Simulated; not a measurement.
# Simulated STM of Mo(110)-(2x1) missing row, part 2 of 3

Wanted: filled- and empty-state images of Mo(110)-(2x1) missing row.

Plane-wave DFT, PBE, built-in PAW (the session's first sound run).

So far, work function, upper face (eV): step 2 (relaxing the slab) 3.69.

## 3. Band densities for the images

This step: plane-wave DFT, PBE, built-in PAW; Tersoff-Hamann images.

In the Tersoff-Hamann model the current follows the density of the states between the Fermi level and the bias, at the tip's place. That density is a faint tail, so the mesh is dense, empty bands are added and converged tightly, and narrow windows give the spectrum.

Input file input.yaml:

```yaml
crystal:
  lattice:
    - [5.4559600438, 0.0, 0.0]
    - [0.909326674, 2.5719642299, 0.0]
    - [0.0, 0.0, 23.6821590822]
  atoms:
    - { symbol: Mo, position: [0.0, 0.0, 0.3589199773] }
    - { symbol: Mo, position: [0.5, 0.0, 0.3589199773] }
    - { symbol: Mo, position: [0.25, 0.5, 0.4529733258] }
    - { symbol: Mo, position: [0.75, 0.5, 0.4529733258] }
    - { symbol: Mo, position: [-0.0026323692, -0.0112506127, 0.5486807206] }
    - { symbol: Mo, position: [0.5026323692, 0.0112506127, 0.5486807206] }
    - { symbol: Mo, position: [0.25, 0.5, 0.6294249192] }
kpoints:
  mp_grid: { grid: [12, 24, 1] }
hamiltonian:
  xc: pbe
scf:
  occupations: { method: fermi_dirac, width: 0.05 }
  convergence: { dr2_threshold: 1.0e-09 }
  n_extra_bands: 17
efield:
  axis: 3
  dipole_correction: true
  ramp_position: 0.97
  ramp_width: 0.06
output:
  band_densities:
    - { e_range: [-0.05, 0] }
    - { e_range: [-0.4, 0] }
    - { e_range: [-1.2, 0] }
    - { e_range: [0, 0.05] }
    - { e_range: [0, 0.4] }
    - { e_range: [0, 1.2] }
    - { e_range: [-2.0, -1.8] }
    - { e_range: [-1.8, -1.6] }
    - { e_range: [-1.6, -1.4] }
    - { e_range: [-1.4, -1.2] }
    - { e_range: [-1.2, -1.0] }
    - { e_range: [-1.0, -0.8] }
    - { e_range: [-0.8, -0.6] }
    - { e_range: [-0.6, -0.4] }
    - { e_range: [-0.4, -0.2] }
    - { e_range: [-0.2, 0.0] }
    - { e_range: [0.0, 0.2] }
    - { e_range: [0.2, 0.4] }
    - { e_range: [0.4, 0.6] }
    - { e_range: [0.6, 0.8] }
    - { e_range: [0.8, 1.0] }
    - { e_range: [1.0, 1.2] }
    - { e_range: [1.2, 1.4] }
    - { e_range: [1.4, 1.6] }
    - { e_range: [1.6, 1.8] }
    - { e_range: [1.8, 2.0] }
  band_residual_tolerance: 0.0001
  dos: { projected: true, e_range: [-5, 4] }
  write_potential: true
  write_density: true
  volumetric_format: npy
```

The run is started by

```sh
$ dft run input.yaml --threads 2 --pin off --max-ram 3072MiB --backend cpu --events-out ev --progress --plain --runs-dir out
```

Numbers of over 12 decimals in the logs are rounded to 6 here.

The program printed:

```text
[...]
Crystal: 7 atoms, lattice volume = 332.321 Å³
Basis set: ecut = 420 eV, 6555 PW (Γ)
Bands: 66, of which v1, the nominal top of the filled ones, is band 49 counted from 1 (48 counted from 0)
Symmetry: 2 space group operations
[...]
k-points: 146 of 288
[...]
SCF iter   1: F=—  HF=-34686.358668 eV  |F-HF|=—  |Δ(HF+E_count)|=         —  Δρ=7.55e-3  dr2=2.39e0  ethr=1.77e-3  p=0.107 e·Å  D=5.82e-2 V/Å  ΔV_dip=-1.38 eV  dr2_dipole=1.20e0  V_vac-E_F(+/−)=3.54/4.92 eV  ⟨swp⟩=8.1  Hψ=43597  notcnv=0  defer=104
[...]
SCF iter  11: F=-34686.309280 eV  HF=-34686.309280 eV  |F-HF|=2.91e-11  |Δ(HF+E_count)|=   2.87e-9  Δρ=2.22e-7  dr2=4.07e-10  ethr=1.02e-12  p=0.072 e·Å  D=3.93e-2 V/Å  ΔV_dip=-0.93 eV  dr2_dipole=6.03e-11  V_vac-E_F(+/−)=3.66/4.59 eV  ⟨swp⟩=15.4  Hψ=34613  notcnv=0
SCF 1 converged in 11 iterations: F = -34686.309280 eV  dr2 = 4.07e-10
[...]
NSCF: frozen V_eff on 70 k-points
efield: sawtooth ramp at fractional position 0.9700 (kept from the solve that this one continues, or follows in the run), width 0.0600; the density the first Hamiltonian is built on has a dipole p = 0.072 e·Å; the dipole correction subtracts the counter field D = 3.93e-2 V/Å, which shifts the + side's vacuum level by -0.93 eV against the − side's; the planar-averaged density in the ramp window peaks in size at 2.2e-6 e/Å³
WARN: The output density's exchange-correlation potential varies sharply where the density is thin. Do not read a vacuum level from v_tot or v_xc, or from such a field of the output density. On a cell that repeats whose density bears no net charge and no dipole along the vacuum's axis use v_es (v_loc + v_h of the components); under efield.dipole_correction with no amplitude use v_es + v_field, which holds any externa [...]
SCF converged after 11 iterations
Free energy (F): -34686.309280 eV
[...]
Internal energy: -34686.253063 eV  (E = F + TS)
E sigma→0 (E₀):  -34686.281172 eV
Entropy (-TS):   -0.056217 eV (-8.031 meV/atom)
Fermi energy:    4.239298 eV
Dipole field:    D = 0.039250 V/Å  (p = 0.072083 e·Å, saw-weighted, corrected)
Work function:   Φ+ = 3.6592 eV   Φ− = 4.5887 eV
[...]
--- Band table (eV; the first three rows and the last of 146) ---
  k-point 0: bands = [... 45 lower, 3.4634, 3.4959, 4.0922, 4.7077, 5.0645, 5.2560, 5.5168, 5.6778, ... 13 higher]
  k-point 1: bands = [... 45 lower, 3.3786, 3.4673, 4.1000, 4.5880, 4.8955, 5.2683, 5.4177, 5.5515, ... 13 higher]
  k-point 2: bands = [... 45 lower, 3.2140, 3.3370, 4.0587, 4.3358, 4.5876, 4.9779, 5.1991, 5.3705, ... 13 higher]
  k-point 145: bands = [... 45 lower, 3.4561, 3.6088, 3.6431, 3.8138, 4.5496, 4.5584, 5.1519, 5.2772, ... 13 higher]
--- Band densities, each state counted as filled ---
  window                                       electrons  max residual (eV)  cut levels
  e_range: [-0.05, 0]                           0.312500             7.2e-6           0
  e_range: [-0.4, 0]                            2.520833             7.2e-6           0
  e_range: [-1.2, 0]                            8.368056             7.2e-6           0
  e_range: [0, 0.05]                            0.319444             1.2e-5           0
  e_range: [0, 0.4]                             3.000000             5.0e-5           0
  e_range: [0, 1.2]                             9.597222             5.0e-5           0
  e_range: [-2, -1.8]                           1.895833             3.6e-6           0
  e_range: [-1.8, -1.6]                         1.763889             3.6e-6           0
  e_range: [-1.6, -1.4]                         2.083333             3.6e-6           0
  e_range: [-1.4, -1.2]                         2.250000             3.7e-6           0
  e_range: [-1.2, -1]                           1.750000             3.4e-6           0
  e_range: [-1, -0.8]                           1.451389             3.0e-6           0
  e_range: [-0.8, -0.6]                         1.368056             3.6e-6           0
  e_range: [-0.6, -0.4]                         1.277778             3.7e-6           0
  e_range: [-0.4, -0.2]                         1.048611             3.7e-6           0
  e_range: [-0.2, 0]                            1.472222             7.2e-6           0
  e_range: [0, 0.2]                             1.416667             4.8e-5           0
  e_range: [0.2, 0.4]                           1.583333             5.0e-5           0
  e_range: [0.4, 0.6]                           1.486111             5.0e-5           0
  e_range: [0.6, 0.8]                           1.687500             4.9e-5           0
  e_range: [0.8, 1]                             1.680556             4.8e-5           0
  e_range: [1, 1.2]                             1.743056             3.5e-5           0
  e_range: [1.2, 1.4]                           2.180556             4.6e-5           0
  e_range: [1.4, 1.6]                           2.215278             3.5e-5           0
  e_range: [1.6, 1.8]                           2.715278             4.4e-5           0
  e_range: [1.8, 2]                             2.486111             3.4e-5           0
```

Run time: 13 min. Hardware: 2 threads of Arm Neoverse N1, shared host; peak memory 3 GiB.

Numbers from this step:

| Property | Result |
| --- | --- |
| energy at zero smearing | -34686.2812 eV |
| work function, upper face | 3.659 eV |
| work function, lower face | 4.589 eV |
| dipole along the normal | 0.07208 e·Å |
| decay constant at -0.05 V | 1.062 Å⁻¹ |
| decay constant at -0.4 V | 1.077 Å⁻¹ |
| decay constant at -1.2 V | 1.090 Å⁻¹ |
| decay constant at +0.05 V | 0.9600 Å⁻¹ |
| decay constant at +0.4 V | 0.9811 Å⁻¹ |
| decay constant at +1.2 V | 0.9066 Å⁻¹ |
| step between the vacuum levels | -0.9295 eV |

Tip height over the top atom over a1 and a2. Constant current at the density 1.530e-05 e/Å^3, sample bias +0.05 V.

Ten even steps from '_' (3.08 Å) to '@' (3.71 Å):
```
**##%%@@@@@@@@@@%%##**++--..______..--==
**##%%@@@@@@@@@@%%##**++--..______..--==
**##%%@@@@@@@@@@%%##**++--..______..--==
**##%%@@@@@@@@@@%%##**++--..______..--==
**##%%@@@@@@@@@@%%##**==--..______..--==
**##%%@@@@@@@@@@%%##**==--..______..--==
**##%%@@@@@@@@@@%%##**==--..______..--==
**##%%@@@@@@@@@@%%##**==--..______..--==
**##%%@@@@@@@@@@%%##**==--..______..--==
**##%%@@@@@@@@@@%%##**==--..______..--==
**##%%@@@@@@@@@@%%##**==--..______..--==
**##%%@@@@@@@@@@%%##**==--..______..--==
**##%%@@@@@@@@@@%%##**==--..______..--==
**##%%@@@@@@@@@@%%##**==--..______..--==
**##%%@@@@@@@@@@%%##**==--..______..--==
**##%%@@@@@@@@@@%%##**==--..______..--++
**##%%@@@@@@@@@@%%##**==--..______..--++
**##%%@@@@@@@@@@%%##**==--..______..--++
**##%%@@@@@@@@@@%%##**==--..______..--++
**##%%@@@@@@@@@@%%##**==--..______..--==
```
Columns: a1 from 0 to 0.95; rows upwards: a2 from 0 to 0.95.

Tip height over the top atom over a1 and a2. Constant current at the density 1.511e-04 e/Å^3, sample bias +0.4 V.

Ten even steps from '_' (3.03 Å) to '@' (3.73 Å):
```
**##%%@@@@@@@@@@%%##**++--..______..--++
**##%%@@@@@@@@@@%%##**++--..______..--==
**##%%@@@@@@@@@@%%##**++--..______..--==
**##%%@@@@@@@@@@%%##**++--::______..--==
**##%%@@@@@@@@@@%%##**++--::______..--==
**##%%@@@@@@@@@@%%##**++--::______..--==
**##%%@@@@@@@@@@%%##**++--::______..--==
**##%%%%@@@@@@@@%%##**++--::______..--==
**##%%%%@@@@@@@@%%##**++--..______..--==
**##%%@@@@@@@@@@%%##**==--..______..--==
**##%%@@@@@@@@%%%%##**==--..______..--++
**##%%@@@@@@@@%%%%##**==--..______::--++
**##%%@@@@@@@@@@%%##**==--..______::--++
**##%%@@@@@@@@@@%%##**==--..______::--++
**##%%@@@@@@@@@@%%##**==--..______::--++
**##%%@@@@@@@@@@%%##**==--..______::--++
**##%%@@@@@@@@@@%%##**==--..______..--++
**##%%@@@@@@@@@@%%##**==--..______..--++
**##%%@@@@@@@@@@%%##**++--..______..--++
**##%%@@@@@@@@@@%%##**++--..______..--++
```
Columns: a1 from 0 to 0.95; rows upwards: a2 from 0 to 0.95.

Tip height over the top atom over a1 and a2. Constant current at the density 8.540e-04 e/Å^3, sample bias +1.2 V.

Ten even steps from '_' (2.94 Å) to '@' (3.76 Å):
```
**##%%@@@@@@@@@@%%##**++--..______..--++
**##%%@@@@@@@@@@%%##**++--..______..--++
**##%%@@@@@@@@@@%%##**++--::______..--++
**##%%@@@@@@@@@@%%##**++--::______..--++
**##%%@@@@@@@@@@%%##**++--::______..--++
**##%%@@@@@@@@@@%%##**++--::______..--++
**##%%@@@@@@@@@@%%##**++--::______..--++
**##%%@@@@@@@@@@%%##**++--::______..--++
**##%%@@@@@@@@@@%%##**++--::______::--++
**##%%@@@@@@@@@@%%##**++--::______::--++
**##%%@@@@@@@@@@%%##**++--::______::--++
**##%%@@@@@@@@@@%%##**++--..______::--++
**##%%@@@@@@@@@@%%##**++--..______::--++
**##%%@@@@@@@@@@%%##**++--..______::--++
**##%%@@@@@@@@@@%%##**++--..______::--++
**##%%@@@@@@@@@@%%##**++--..______::--++
**##%%@@@@@@@@@@%%##**++--..______::--++
**##%%@@@@@@@@@@%%##**++--..______..--++
**##%%@@@@@@@@@@%%##**++--..______..--++
**##%%@@@@@@@@@@%%##**++--..______..--++
```
Columns: a1 from 0 to 0.95; rows upwards: a2 from 0 to 0.95.

Tip height over the top atom over a1 and a2. Constant current at the density 7.069e-05 e/Å^3, sample bias -0.4 V.

Ten even steps from '0' (2.96 Å) to '9' (3.74 Å):
```
67899999876532000135
67899999886532000135
67899999886532000135
67899999876532000134
67899999876532000134
67899999876532000134
67899999876532000134
67899999876532000135
67899999876532000235
67899999876532000235
67899999876532000235
67899999876531000235
67899999876431000235
67899999876431000235
67899999876431000235
67899999876431000235
68899999876531000235
68899999876531000235
67899999876531000235
67899999876531000135
```
Columns: a1 from 0 to 0.95; rows upwards: a2 from 0 to 0.95.

Density over a1 and a2. Constant height 3.5 Å over the top atom, sample bias -0.05 V.

Ten even steps from '0' (0.43 × 1e-5 e/Å³) to '9' (1.50 × 1e-5 e/Å³):
```
46789998764310000013
46789998764310000012
45789998764310000012
45789998764310000012
45789998764310000012
45789998764310000012
45789998764310000012
45789998764310000012
45789998754310000012
45789998754310000013
45789998754210000013
46789998754210000013
46789998754210000013
46789998754210000013
46789998754210000013
46789998754210000013
46789998754210000013
46789998764210000013
46789998764310000013
46789998764310000013
```
Columns: a1 from 0 to 0.95; rows upwards: a2 from 0 to 0.95.

The local density of states 4 A over the top atom by energy, zero at the Fermi level; values in e/(Å³ eV):

| energy (eV) | mean over the cell | over Mo (atom 7) |
| --- | --- | --- |
| -1.90 | 1.3e-5 | 1.8e-5 |
| -1.70 | 1.5e-5 | 2.2e-5 |
| -1.50 | 1.8e-5 | 2.6e-5 |
| -1.30 | 3.8e-5 | 5.3e-5 |
| -1.10 | 9.4e-5 | 1.4e-4 |
| -0.90 | 3.9e-5 | 6.7e-5 |
| -0.70 | 3.9e-5 | 6.5e-5 |
| -0.50 | 2.7e-5 | 4.2e-5 |
| -0.30 | 4.9e-5 | 7.3e-5 |
| -0.10 | 7.2e-5 | 1.1e-4 |
| -0.03 | 6.5e-5 | 9.5e-5 |
| 0.03 | 1.2e-4 | 1.7e-4 |
| 0.10 | 1.0e-4 | 1.4e-4 |
| 0.30 | 1.8e-4 | 2.6e-4 |
| 0.50 | 1.9e-4 | 2.7e-4 |
| 0.70 | 3.9e-4 | 5.9e-4 |
| 0.90 | 3.5e-4 | 5.6e-4 |
| 1.10 | 5.2e-4 | 7.7e-4 |
| 1.30 | 8.6e-4 | 0.00121 |
| 1.50 | 6.9e-4 | 9.8e-4 |
| 1.70 | 4.2e-4 | 6.2e-4 |
| 1.90 | 4.3e-4 | 5.9e-4 |

States from 0 to 1.2 eV. Planar mean of the window's density against height over the top atom:

| height over the top atom (Å) | planar mean of the window's density (e/Å³) |
| --- | --- |
| 1.50 | 0.0220 |
| 1.75 | 0.0156 |
| 2.00 | 0.0107 |
| 2.25 | 0.00722 |
| 2.50 | 0.00479 |
| 2.75 | 0.00315 |
| 3.00 | 0.00205 |
| 3.25 | 0.00133 |
| 3.50 | 8.5e-4 |
| 3.75 | 5.5e-4 |
| 4.00 | 3.5e-4 |
| 4.25 | 2.2e-4 |
| 4.50 | 1.4e-4 |
| 4.75 | 8.7e-5 |
| 5.00 | 5.5e-5 |
| 5.25 | 3.4e-5 |
| 5.50 | 2.1e-5 |
| 5.75 | 1.3e-5 |
| 6.00 | 8.3e-6 |
| 6.25 | 5.2e-6 |
| 6.50 | 3.2e-6 |
| 6.75 | 2.0e-6 |
| 7.00 | 1.3e-6 |

Projected DOS per atom over height of the atomic layer and energy from the Fermi level. Layers: Mo2 Mo2 Mo2 Mo from below.

Values in states/eV, 22 rows by 4 columns, each cell a mean:
```
1.46 1.71 1.89 1.75
1.72 1.73 1.70 1.76
1.85 1.75 1.58 1.84
1.45 1.45 1.30 1.52
1.29 1.13 1.10 1.38
1.33 0.97 0.88 1.43
1.39 0.80 0.73 1.38
1.18 0.74 0.63 1.57
1.09 0.58 0.53 1.55
1.17 0.61 0.72 1.52
1.46 0.83 1.03 1.91
1.97 0.98 1.41 1.91
1.43 0.93 1.39 1.77
1.25 0.88 1.38 1.45
1.27 1.10 1.24 1.02
1.82 2.17 2.11 1.41
1.05 1.60 1.60 1.13
0.92 1.01 0.82 0.87
1.27 1.57 1.18 0.91
0.81 1.65 1.26 0.44
0.64 1.57 1.17 0.35
0.28 0.70 0.61 0.23
```
Columns: height of the atomic layer (Å) from 8.5 to 14.9 (not evenly spaced); rows upwards: energy from the Fermi level (eV) from -4.97 to 2.45.

Band density in the ca plane at fractional y = 0.000, with atoms of Mo within 0.2 Å of it.

Values in units of 1e-3 Å⁻³, 8 rows by 16 columns, each cell a mean:
```
0.0 0.0 0.3 2.2 8.0 5.0 0.5 0.7 3.1 5.7 2.3 0.7 0.3 0.1 0.0 0.0
0.0 0.0 0.3 1.7 3.2 1.0 0.8 0.8 1.2 1.7 0.8 0.2 0.1 0.0 0.0 0.0
0.0 0.0 0.3 1.8 4.2 1.7 0.7 0.8 1.8 2.5 1.1 0.3 0.1 0.0 0.0 0.0
0.0 0.0 0.3 2.4 8.7 6.2 0.5 0.7 3.3 6.2 2.4 0.8 0.3 0.1 0.0 0.0
0.0 0.0 0.3 1.9 8.1 5.9 0.8 0.6 4.0 5.2 1.2 1.6 0.9 0.2 0.0 0.0
0.0 0.0 0.3 1.6 2.9 1.0 1.0 0.6 0.7 1.1 0.8 2.6 1.5 0.2 0.0 0.0
0.0 0.0 0.3 1.6 4.1 1.8 0.9 0.6 1.3 2.1 0.9 2.4 1.3 0.2 0.0 0.0
0.0 0.0 0.3 2.1 8.8 6.9 0.7 0.7 4.3 5.7 1.5 1.4 0.7 0.1 0.0 0.0
```
Columns run along c (16.0 Å, from fractional 0.16 to 0.84 of the cell), rows up along a (5.5 Å). Atoms in or near the plane, at fractional coordinates: Mo at (0.36, 0.00), Mo at (0.36, 0.50), Mo at (0.55, 0.00), Mo at (0.55, 0.50).

Band density in the ca plane at fractional y = 0.000, with atoms of Mo within 0.2 Å of it.

Values in units of 1e-2 Å⁻³, 8 rows by 16 columns, each cell a mean:
```
0.0 0.0 0.2 1.6 6.2 4.1 0.5 0.8 2.2 4.3 1.5 0.4 0.2 0.0 0.0 0.0
0.0 0.0 0.2 1.4 2.8 1.1 1.0 0.9 1.0 2.0 0.8 0.2 0.1 0.0 0.0 0.0
0.0 0.0 0.2 1.5 3.6 1.7 0.8 0.9 1.3 2.5 0.9 0.2 0.1 0.0 0.0 0.0
0.0 0.0 0.2 1.6 6.7 4.7 0.4 0.8 2.4 4.6 1.6 0.6 0.2 0.1 0.0 0.0
0.0 0.0 0.2 1.5 6.2 4.3 0.7 0.8 2.9 4.0 1.3 1.6 0.8 0.1 0.0 0.0
0.0 0.0 0.2 1.3 2.8 1.2 0.9 0.8 0.7 1.0 1.1 3.3 1.5 0.2 0.0 0.0
0.0 0.0 0.2 1.4 3.6 1.7 0.9 0.8 1.1 1.8 1.2 2.9 1.4 0.2 0.0 0.0
0.0 0.0 0.2 1.5 6.6 4.9 0.6 0.8 3.1 4.4 1.3 1.2 0.6 0.1 0.0 0.0
```
Columns run along c (16.0 Å, from fractional 0.16 to 0.84 of the cell), rows up along a (5.5 Å). Atoms in or near the plane, at fractional coordinates: Mo at (0.36, 0.00), Mo at (0.36, 0.50), Mo at (0.55, 0.00), Mo at (0.55, 0.50).

Band density in the ca plane at fractional y = 0.000, with atoms of Mo within 0.2 Å of it.

Ten steps, logarithmic in the rise over the least value, from '0' (0.00 Å⁻³) to '9' (0.29 Å⁻³), each cell a mean:
```
00000012357899975434455788987654332110000000
00000012456899865444544688876543321100000000
00000012456777654455544577766543211000000000
00000012456776544455544577765432211000000000
00000012456777654455544577776543211000000000
00000012456899865444544688876543321100000000
00000012357899975434455788987654332110000000
00000012357999975444556898876655443210000000
00000012356899975445556899866666554321000000
00000012456788765455555677655566654321000000
00000012456776554556554445444577765321000000
00000012456776554556554445444577765321000000
00000012456788765455555678755566654321000000
00000012356899975445556899866666554321000000
00000012357999975444556898876655443210000000
```
Columns run along c (16.0 Å, from fractional 0.16 to 0.84 of the cell), rows up along a (5.5 Å). Atoms in or near the plane, at fractional coordinates: Mo at (0.36, 0.00), Mo at (0.36, 0.50), Mo at (0.55, 0.00), Mo at (0.55, 0.50).

By hand: a state at energy E under a flat barrier decays with κ = 0.512 √(barrier in eV) Å⁻¹. For the window at +0.05 V the mean barrier is 3.66 − (+0.03) = 3.63 eV, so κ = 0.98 Å⁻¹ for states at the zone centre; the fit gives 0.96 Å⁻¹. The two agree.

Over the biases and setpoints the corrugation runs from 0.63 to 0.82 Å.

(Continued in part 3 of 3.)

[Logs are printed without paths, hosts, clocks, repeated set-up lines and the standing remarks that a program may print on its own settings, such as how far it seeks lower states.]

[Hosts, paths, dates, database ids (printed as entryN), source tags and the programs' standing remarks are cut or masked in the printed files.]
